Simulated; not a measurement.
**ZnIF (1T monolayer (Janus)): the gap up the ladder of methods**

Wanted: a ladder of band gaps for ZnIF (1T monolayer (Janus)), cheapest first.

Calculated with an electronic-structure code; density functionals, hybrids and G0W0, plane waves, PAW.

### Step 1. The structure

The cell holds 3 atoms: 1 Zn, 1 F and 1 I. Cell: a = 3.754 Å, b = 3.754 Å, c = 28.200 Å, α = 90.0°, β = 90.0°, γ = 120.0°. Vacuum lies along c.

The structure was relaxed with PBE. The runs that relaxed it are not among those shown. Spin-orbit coupling is left out unless a step names it. The default PAW set here is soft_2. Its files were made with PBE. The Coulomb interaction is cut off across the vacuum.

### Step 2. PBE on the 6×6×1 mesh

Levels along a band path, at the cheap level, show where the edges lie and whether the meshes to come will hold them.

This step: DFT, PBE, plane waves, PAW.

File input.yaml:

```yaml
crystal:
  lattice:
    - [3.7535973276, 0.0, 0.0]
    - [-1.8767986638, 3.2507106413, 0.0]
    - [0.0, 0.0, 28.2]
  atoms:
    - { symbol: Zn, position: [0.0, 0.0, 0.5154609544] }
    - { symbol: F, position: [0.3333333333, 0.6666666667, 0.5444144043] }
    - { symbol: I, position: [0.6666666667, 0.3333333333, 0.4555855957] }
  periodic: [true, true, false]
kpoints:
  mp_grid: { grid: [6, 6, 1] }
  band_path:
    path:
      - [0, 0, 0]
      - [0.5, 0, 0]
      - [0.3333333333333, 0.3333333333333, 0]
      - [0, 0, 0]
    npoints: 10
hamiltonian:
  xc: pbe
scf:
  occupations: { method: fermi_dirac, width: 0.02 }
  n_extra_bands: 5
output:
  eigenvalues: true
  forces: true
  stress: true
  write_density: true
  write_potential: true
  elf: true
  volumetric_format: npy
```

The run is started by

```bash
$ dft run input.yaml --threads 4 --pin off --max-ram 13824MiB --backend cpu --events-out ev --progress --plain --runs-dir out
```

Numbers of over 12 decimals in the logs are rounded to 6 here.

What it wrote:

```text
scf.n_extra_bands = 5 over 18 filled bands (N_el = 36.0): the run solves 23 bands
Engine: dft, aarch64-unknown-linux-gnu
Pseudopotentials: kind: paw
Pseudopotential: Zn, paw, valence charge 12, recommended cutoff 420 eV (normal), Zn.paw
Pseudopotential: F, paw, valence charge 7, recommended cutoff 420 eV (normal), F.paw
Pseudopotential: I, paw, valence charge 17, recommended cutoff 420 eV (normal), I.paw
Functional definition: PBE
  parameter kappa = 0.804
  parameter beta = 0.066725
  exchange = pbe_x(kappa = kappa, mu = beta*pi^2/3)
  correlation = pbe_c(beta = beta)
Crystal: 3 atoms, lattice volume = 344.092 Å³
Basis set: ecut = 420 eV, 6779 PW (Γ), exchange–correlation on 54×54×384 points (8 copies of the dense FFT grid, shifted against one another)
Bands: 23, of which v1, the nominal top of the filled ones, is band 18 counted from 1 (17 counted from 0)
Symmetry: 6 space group operations
Space group: P3m1 (ITA 156), of the structure as read, at distance tolerance 7.0e-5 Å
k-points: 7 of 36 (time reversal used)
Non-local potential: Zn, projectors of the file, l = 0: 2, l = 1: 2, l = 2: 3, l = 3: 1
Non-local potential: F, projectors of the file, l = 0: 2, l = 1: 2, l = 2: 1
Non-local potential: I, projectors of the file, l = 0: 2, l = 1: 2, l = 2: 2, l = 3: 2
PAW form: soft (Blöchl's): semilocal exchange-correlation on the pseudo side does not see the compensation charge
PAW one-centre angular grid: Zn, 590 points (default); XC on 64 Gauss nodes
PAW one-centre angular grid: F, 110 points (default); XC on 64 Gauss nodes
PAW one-centre angular grid: I, 590 points (default); XC on 64 Gauss nodes
Initial density: superposition of atomic densities (neutral atoms: chi_scale 0, normalization atom), corrected by the library's trained network
Initial wavefunctions: pseudopotential atomic-orbital guess
Functional: x = pbe(κ = 0.804, μ = 0.219515), c = pbe(β = 0.066725)
SCF iter   1: F=—  HF=-11640.791332 eV  |F-HF|=—  |Δ(HF+E_count)|=         —  Δρ=1.46e-3  dr2=1.39e-2  ethr=1.77e-3  ⟨swp⟩=18.1  Hψ=1380  notcnv=0
preconditioner: auto → none  [insulator: Δε(μ)=1.390 eV  Ē_g=10.865 eV  σ=0.020 eV  W_gap=1.00  n_scr=16 (ndim 8)  ℏωp=9.8 eV  f_vac=0.791  D(μ)=0.00/eV (n_scr^D=0)  ε∞_Penn≈1.8]
SCF iter   2: F=—  HF=-11640.792256 eV  |F-HF|=—  |Δ(HF+E_count)|=   9.24e-4  Δρ=1.16e-3  dr2=9.12e-3  ethr=3.86e-5  ⟨swp⟩=4.4  Hψ=453  notcnv=0  defer=7
SCF iter   3: F=—  HF=-11640.791690 eV  |F-HF|=—  |Δ(HF+E_count)|=   5.66e-4  Δρ=7.00e-4  dr2=5.22e-3  ethr=2.53e-5  ⟨swp⟩=5.1  Hψ=430  notcnv=0  defer=7
SCF iter   4: F=—  HF=-11640.791185 eV  |F-HF|=—  |Δ(HF+E_count)|=   5.06e-4  Δρ=4.00e-4  dr2=6.06e-4  ethr=1.45e-5  ⟨swp⟩=4.1  Hψ=218  notcnv=0  defer=8
SCF iter   5: F=—  HF=-11640.791305 eV  |F-HF|=—  |Δ(HF+E_count)|=   1.21e-4  Δρ=9.92e-5  dr2=4.73e-5  ethr=1.68e-6  ⟨swp⟩=3.0  Hψ=306  notcnv=0  defer=7
SCF iter   6: F=—  HF=-11640.791433 eV  |F-HF|=—  |Δ(HF+E_count)|=   1.28e-4  Δρ=4.26e-5  dr2=5.84e-6  ethr=1.31e-7  ⟨swp⟩=3.6  Hψ=386  notcnv=0  defer=7
SCF iter   7: F=—  HF=-11640.791462 eV  |F-HF|=—  |Δ(HF+E_count)|=   2.90e-5  Δρ=1.38e-5  dr2=1.20e-6  ethr=1.62e-8  ⟨swp⟩=3.7  Hψ=363  notcnv=0  defer=7
SCF iter   8: F=—  HF=-11640.791464 eV  |F-HF|=—  |Δ(HF+E_count)|=   1.88e-6  Δρ=5.91e-6  dr2=3.12e-7  ethr=3.32e-9  ⟨swp⟩=2.7  Hψ=321  notcnv=0  defer=7
SCF iter   9: F=-11640.791464 eV  HF=-11640.791464 eV  |F-HF|=1.98e-8  |Δ(HF+E_count)|=   1.22e-7  Δρ=2.15e-6  dr2=1.24e-8  ethr=2.78e-10  ⟨swp⟩=26.1  Hψ=1727  notcnv=0
SCF 1 converged in 9 iterations: F = -11640.791464 eV  dr2 = 1.24e-8
[...]
NSCF: frozen V_eff on 31 k-points
WARN: The output density's exchange-correlation potential varies sharply where the density is thin. Do not read a vacuum level from v_tot or v_xc, or from such a field of the output density. On a cell that repeats whose density bears no net charge and no dipole along the vacuum's axis use v_es (v_loc + v_h of the components); under efield.dipole_correction with no amplitude use v_es + v_field, which holds any externa [...]
SCF converged after 9 iterations
Free energy (F): -11640.791464 eV
Harris-Foulkes:  -11640.791464 eV  (|F-HF|=1.98e-8)
Internal energy: -11640.791464 eV  (E = F + TS)
E sigma→0 (E₀):  -11640.791464 eV
Fermi energy:    -4.750674 eV
--- Per-component energies (eV) ---
  E_band       = -816.361104
  E_kinetic    = 524.253885
  E_local      = -59295.621179  (includes V_loc(G=0)·N_el)
  E_nonlocal   = 602.335504
  E_hartree    = 29260.756954
  E_xc         = -342.745820
  E_vxc        = -279.826683  (∫ρ·V_xc dr)
  E_paw        = -6850.011423  (= ΣΔE_a)
  E_vpaw       = -889.011314  (= ΣTr[D̂ρ^β])
  E_aug_tail   = 0.001733  (compensation charges beyond the density's cutoff)
  E_ewald      = 24460.238883
  E_smearing   = -0.000000  (= −TS)
  E_closure    = 0.000000  (closes the sum)
  Σ components = -11640.791464   (vs F -11640.791464, Δ=0.00e0)
--- Forces (eV/Å), atoms counted from 1 ---
  atom   1  Zn     0.00000000    -0.00000000    -0.00338094
  atom   2  F      0.00000000     0.00000000    -0.00118200
  atom   3  I     -0.00000000    -0.00000000     0.00458394
  max |Σ_I F_I| component: 2.10e-5 eV/Å
--- 2D stress c σ (N/m, compression-positive) ---
        0.049272       0.000000       0.000000
        0.000000       0.049272       0.000000
        0.000000       0.000000       0.000000
  P = ½ c Tr σ = 0.0493 N/m
--- Band table (eV; the first three rows and the last of 7) ---
  k-point 0: bands = [... 14 lower, -9.0311, -8.2419, -5.4643, -5.4643, -4.0509, -0.8306 (-0.8318°), -0.3044 (-0.3265°), 0.2656, ... 1 higher]
  k-point 1: bands = [... 14 lower, -9.1424, -8.0590, -6.8889, -5.7595, -3.5329, -0.4591 (-0.4602°), -0.2008 (-0.2026°), 0.6035, ... 1 higher]
  k-point 2: bands = [... 14 lower, -9.3867, -8.4667, -7.5610, -6.2290, -3.1610, -0.8735, 0.3623 (0.3622°), 1.2496, ... 1 higher]
  k-point 6: bands = [... 14 lower, -9.4692, -8.9775, -7.9892, -6.9619, -2.8354, 0.0993, 1.1781, 1.5633, ... 1 higher]
  ° read free of the cell's end (the report's vacuum.weakly_bound_levels)
```

It took 5.9 s on 4 threads of Arm Neoverse V1, shared host; peak memory 0.62 GiB; 20 s of CPU time.

In the SCF lines HF is the Harris–Foulkes energy and dr2 the Hartree energy of the density residual, in eV; the loop may stop once dr2 is under the threshold and the program's other checks hold. Hψ counts applications of the Hamiltonian.

Numbers from this step:

- filled bands: 18
- gap: 1.413 eV
- valence top at: Γ
- conduction bottom at: Γ
- least direct gap: 1.413 eV
- cell height: 28.20 Å
- thickness between outer atoms: 2.505 Å
- ionisation potential (top face): 5.739 eV
- electron affinity (top face): 4.325 eV

The gap is direct, at Γ.

### Step 3. PBE+SOC on the 9×9×1 mesh

Spin-orbit coupling can split or shift the edges; a non-collinear run measures by how much.

This step: DFT, PBE with spin-orbit coupling, plane waves, PAW.

input.yaml, the sections that differ from step 2:

```yaml
kpoints:
  mp_grid: { grid: [9, 9, 1] }
  band_path:
    path:
      - [0, 0, 0]
      - [0.5, 0, 0]
      - [0.3333333333333, 0.3333333333333, 0]
      - [0, 0, 0]
    npoints: 10
scf:
  occupations: { method: fixed }
  n_extra_bands: 10
magnetization:
  noncollinear: true
  spin_orbit: true
output:
  eigenvalues: true
  forces: true
  stress: true
# crystal, hamiltonian: as in step 2
```

What it wrote:

```text
[...]
non-collinear run that drives no moment, with spin-orbit: no starting moment large enough to seed its density (crystal.atoms[].spin), no starting occupations that ask for one, no magnetisation constraint and no magnetic field, so the semilocal B_xc is pinned to zero
Crystal: 3 atoms, lattice volume = 344.092 Å³
Basis set: ecut = 420 eV, 6779 PW (Γ), exchange–correlation on 54×54×384 points (8 copies of the dense FFT grid, shifted against one another)
Bands: 46, of which v1, the nominal top of the filled ones, is band 36 counted from 1 (35 counted from 0)
Symmetry: 6 space group operations + 6 with time reversal
[...]
k-points: 12 of 81 (time reversal used)
Projection manifold: j_resolved (fully-relativistic pseudo-atomic orbitals)
[...]
max |Σ_I F_I| component: 3.78e-5 eV/Å
--- 2D stress c σ (N/m, compression-positive) ---
        0.047299       0.000000       0.000000
        0.000000       0.047299       0.000000
        0.000000       0.000000       0.000000
  P = ½ c Tr σ = 0.0473 N/m
--- Band table (eV; the first three rows and the last of 12) ---
  k-point 0: bands = [... 32 lower, -5.9219, -5.9219, -5.0902, -5.0902, -4.0159, -4.0159, -0.8430 (-0.8442°), -0.8430 (-0.8442°), ... 6 higher]
  k-point 1: bands = [... 32 lower, -6.5249, -6.2995, -5.5195, -5.4555, -3.8121, -3.6924, -0.6325 (-0.6344°), -0.6037 (-0.6060°), ... 6 higher]
  k-point 2: bands = [... 32 lower, -7.6746, -7.3335, -5.9336, -5.8749, -3.3539, -3.2072, -0.7025 (-0.7025°), -0.6249 (-0.6249°), ... 6 higher]
  k-point 11: bands = [... 32 lower, -8.2396, -7.8229, -6.9553, -6.9094, -2.8948, -2.7763, 0.0776, 0.1040, ... 6 higher]
  ° read free of the cell's end (the report's vacuum.weakly_bound_levels)
  °? not known for the slab's own: over its row's bound_up_to_ev there, or no deeper under its free states than its continued_xc_part_ev in size
[key lines of the parts left out:]
SCF converged after 10 iterations
Magnetization: |M| = 0.0000 μB,  M = (+0.0000, +0.0000, +0.0000) μB
Free energy (F): -11643.910345 eV
Fermi energy:    -5.090220 eV
```

Run time: 43 s. Hardware: 4 threads; peak memory 1.6 GiB.

Numbers from this step:

- filled bands: 36
- gap: 1.074 eV
- valence top at: Γ
- conduction bottom at: Γ
- least direct gap: 1.074 eV
- cell height: 28.20 Å
- thickness between outer atoms: 2.505 Å
- ionisation potential (top face): 5.386 eV
- electron affinity (top face): 4.311 eV

The gap stands −0.34 eV against PBE.

### Step 4. r2SCAN on the 9×9×1 mesh

r2SCAN sits between gradient functionals and hybrids in what it does to gaps, at little more than semilocal cost.

This step: DFT, r2SCAN, plane waves, PAW.

input.yaml, the sections that differ from step 3:

```yaml
kpoints:
  mp_grid: { grid: [9, 9, 1] }
  band_path:
    path: [[0.0, 0.0, 0.0], [0.5, 0.0, 0.0], [0.3333333333, 0.3333333333, 0.0]]
    npoints: 1
hamiltonian:
  xc: r2scan
scf:
  occupations: { method: fixed }
  n_extra_bands: 5
# crystal, output: as in step 3
# magnetization: removed
```

What it wrote:

```text
[...]
Crystal: 3 atoms, lattice volume = 344.092 Å³
Basis set: ecut = 500 eV, 8671 PW (Γ), exchange–correlation on 120×120×864 points (64 copies of the dense FFT grid, shifted against one another)
Bands: 23, of which v1, the nominal top of the filled ones, is band 18 counted from 1 (17 counted from 0)
Symmetry: 6 space group operations
[...]
k-point 1: bands = [... 14 lower, -9.5541, -8.5463, -6.4454, -5.8391, -3.5629, -0.1417 (-0.1573°), 0.2204, 0.6759, ... 1 higher]
  k-point 2: bands = [... 14 lower, -9.6868, -8.3279, -7.7636, -6.1679, -3.0801, -0.3190 (-0.3191°), 0.3736 (0.3599°), 1.0477, ... 1 higher]
  k-point 11: bands = [... 14 lower, -9.9089, -9.3313, -8.3342, -7.2657, -2.6168, 0.4333, 1.5151, 1.8844, ... 1 higher]
  ° read free of the cell's end (the report's vacuum.weakly_bound_levels)
[key lines of the parts left out:]
SCF converged after 8 iterations
Free energy (F): -11664.148247 eV
Fermi energy:    -5.691040 eV
P = ½ c Tr σ = -0.9506 N/m
```

Run time: 9.8 s. Hardware: 4 threads; peak memory 1.3 GiB.

Numbers from this step:

```yaml
gap: 1.869 eV
valence_top_at: Γ
conduction_bottom_at: Γ
least_direct_gap: 1.869 eV
ionisation_potential_top_face: 5.892 eV
electron_affinity_top_face: 4.023 eV
```

The gap stands +0.46 eV against PBE.

### Step 5. HSE06 on the 6×6×1 mesh

HSE06 mixes in a quarter of exact exchange at short range. Exchange couples all pairs of k points, which makes a full band path dear, so levels are read on the mesh and at chosen points.

This step: DFT, HSE06, plane waves, PAW.

input.yaml, as its differences from that of step 4:

```diff
@@ -11,3 +11,3 @@
 kpoints:
-  mp_grid: { grid: [9, 9, 1] }
+  mp_grid: { grid: [6, 6, 1] }
   band_path:
@@ -16,3 +16,3 @@
 hamiltonian:
-  xc: r2scan
+  xc: hse06
 scf:
@@ -20,5 +20,4 @@
   n_extra_bands: 5
+  convergence: { dr2_threshold: 1.0e-10 }
 output:
   eigenvalues: true
-  forces: true
-  stress: true
```

What it wrote:

```text
[...]
davidson cushion auto → on  (no smearing: the cushion is to keep the highest requested band from converging to the state above it; pin scf.eigensolver.cushion to override)
Crystal: 3 atoms, lattice volume = 344.092 Å³
Basis set: ecut = 420 eV, 6779 PW (Γ)
Bands: 23, of which v1, the nominal top of the filled ones, is band 18 counted from 1 (17 counted from 0)
Symmetry: 6 space group operations
[...]
k-points: 7 of 36 (time reversal used)
[...]
k-point 0: bands = [... 14 lower, -10.5414, -9.3305, -6.0120, -6.0120, -3.5538, -0.5603, -0.0072, 0.3530, ... 1 higher]
  k-point 1: bands = [... 14 lower, -10.6456, -9.0637, -7.5472, -6.3384, -3.0218, -0.1899, 0.1815, 0.6924, ... 1 higher]
  k-point 2: bands = [... 14 lower, -10.8660, -9.5780, -8.3565, -6.8697, -2.5897, -0.4541, 0.7026, 1.5047, ... 1 higher]
  k-point 6: bands = [... 14 lower, -10.9745, -9.9982, -8.9666, -7.7038, -2.2143, 0.5948, 1.7406, 2.0860, ... 1 higher]
  the weakly bound empty levels are not read free of the cell's end (exact_exchange)
[key lines of the parts left out:]
Free energy (F): -11645.342191 eV
Fermi energy:    -6.012024 eV
```

Wall time 97 s (4 threads); peak memory 4.9 GiB.

Numbers from this step:

- gap: 2.458 eV
- valence top at: Γ
- conduction bottom at: Γ
- least direct gap: 2.458 eV
- ionisation potential (top face): 6.190 eV
- electron affinity (top face): 3.732 eV

The gap stands +1.04 eV against PBE.

### Step 6. PBE0 on the 6×6×1 mesh

PBE0 differs from HSE06 by long-range exchange, so the pair shows what that tail is worth.

This step: DFT, PBE0, plane waves, PAW.

input.yaml, as its differences from that of step 5:

```diff
@@ -16,3 +16,3 @@
 hamiltonian:
-  xc: hse06
+  xc: pbe0
 scf:
@@ -20,3 +20,2 @@
   n_extra_bands: 5
-  convergence: { dr2_threshold: 1.0e-10 }
 output:
```

What it wrote:

```text
[...]
Crystal: 3 atoms, lattice volume = 344.092 Å³
Basis set: ecut = 420 eV, 6779 PW (Γ)
Bands: 23, of which v1, the nominal top of the filled ones, is band 18 counted from 1 (17 counted from 0)
Symmetry: 6 space group operations
[...]
k-points: 7 of 36 (time reversal used)
[...]
SCF iter   1: F=—  HF=-11640.797368 eV  |F-HF|=—  |Δ(HF+E_count)|=         —  Δρ=1.42e-3  dr2=1.90e-2  ethr=1.77e-3  ⟨swp⟩=16.0  Hψ=963  notcnv=0
[...]
k-point 0: bands = [... 14 lower, -10.9508, -9.7357, -6.3677, -6.3677, -3.2082, -0.3381, 0.1582, 0.4920, ... 1 higher]
  k-point 1: bands = [... 14 lower, -11.0561, -9.4644, -7.9284, -6.6983, -2.6674, 0.0315, 0.4417, 0.8239, ... 1 higher]
  k-point 2: bands = [... 14 lower, -11.2785, -9.9861, -8.7457, -7.2361, -2.2339, -0.1102, 0.9964, 1.7026, ... 1 higher]
  k-point 6: bands = [... 14 lower, -11.3953, -10.4086, -9.3711, -8.0803, -1.8521, 0.9507, 2.1091, 2.4489, ... 1 higher]
  the weakly bound empty levels are not read free of the cell's end (exact_exchange)
[key lines of the parts left out:]
Free energy (F): -11644.624922 eV
Fermi energy:    -6.367744 eV
```

The job ended after 95 s (4 threads; peak memory 4.9 GiB).

Numbers from this step:

- gap: 3.160 eV
- valence top at: Γ
- conduction bottom at: Γ
- least direct gap: 3.160 eV
- ionisation potential (top face): 6.548 eV
- electron affinity (top face): 3.389 eV

The gap stands +1.75 eV against PBE.

[end of part 1 of 2]

[Paths, hosts, dates, memory and timing lines, banners, echoed tables and standing remarks are left out of the program output.]

[Logs are printed without paths, hosts, clocks, repeated set-up lines and the standing remarks that a program may print on its own settings, such as how far it seeks lower states.]

[Runs of the session that timed out or met a known fault of the program may be left out.]

[Cells called generated may have been cut or substituted from an entry of the Crystallography Open Database or the Materials Project.]

[Hosts, paths, dates, database ids (printed as entryN), source tags and the programs' standing remarks are cut or masked in the printed files.]
